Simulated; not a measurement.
Consider CuSe2 (1T sheet).

The cell holds 3 atoms: 1 Cu and 2 Se. Cell: a = 3.451 Å, b = 3.451 Å, c = 29.782 Å, α = 90.0°, β = 90.0°, γ = 120.0°. Vacuum lies along c.

```
Cu Se
1.0
    -2.44019    2.44019    0.00000
     0.00000   -2.44019    2.44019
    17.19467   17.19467   17.19467
Cu Se
1 2
Direct
  0.00000 0.00000 0.31883
  0.33333 0.66667 0.36741
  0.66667 0.33333 0.27026
```

The structure was relaxed with PBE. The structure was generated from a model, not taken from a measurement. The runs that relaxed it are not among those shown. The program's search for lower electronic states was switched off, so nothing shows that the state found is the lowest. PAW set soft_2, made with PBE.

A constrained-RPA run (non-magnetic PBE; Cu d + anion p, bands v10 to c1, 6×6×1 mesh, medium accuracy) builds 11 functions on bands 7.3 eV wide, with 19.0 electrons in the window. The bare on-site interaction is 27.4 eV and the bare J 0.95 eV.

Q: What U and J survive the screening?

On the Cu d shell, U = 9.80 eV (36 % of the bare value), U′ = 8.22 eV, J = 0.79 eV.

The parent state is non-magnetic and the interaction static (zero frequency); U depends on the window and the orbitals, so it belongs to this model alone. A window that holds the anion p bands defines a model with explicit ligands; its U belongs to that model and is not the U of DFT+U.

The run (SCF and constrained RPA, PBE, CuSe2, 3 atoms, k-mesh 9×9×1, cutoff 420 eV, screening k-mesh 6×6×1) took 9.5 min on 8 threads of Arm Neoverse V2, shared host.

[Paths, hosts, dates, memory and timing lines, banners, echoed tables and standing remarks are left out of the program output.]

[Logs are printed without paths, hosts, clocks, repeated set-up lines and the standing remarks that a program may print on its own settings, such as how far it seeks lower states.]

[Runs of the session that timed out or met a known fault of the program may be left out.]

[Hosts, paths, dates, database ids (printed as entryN), source tags and the programs' standing remarks are cut or masked in the printed files.]
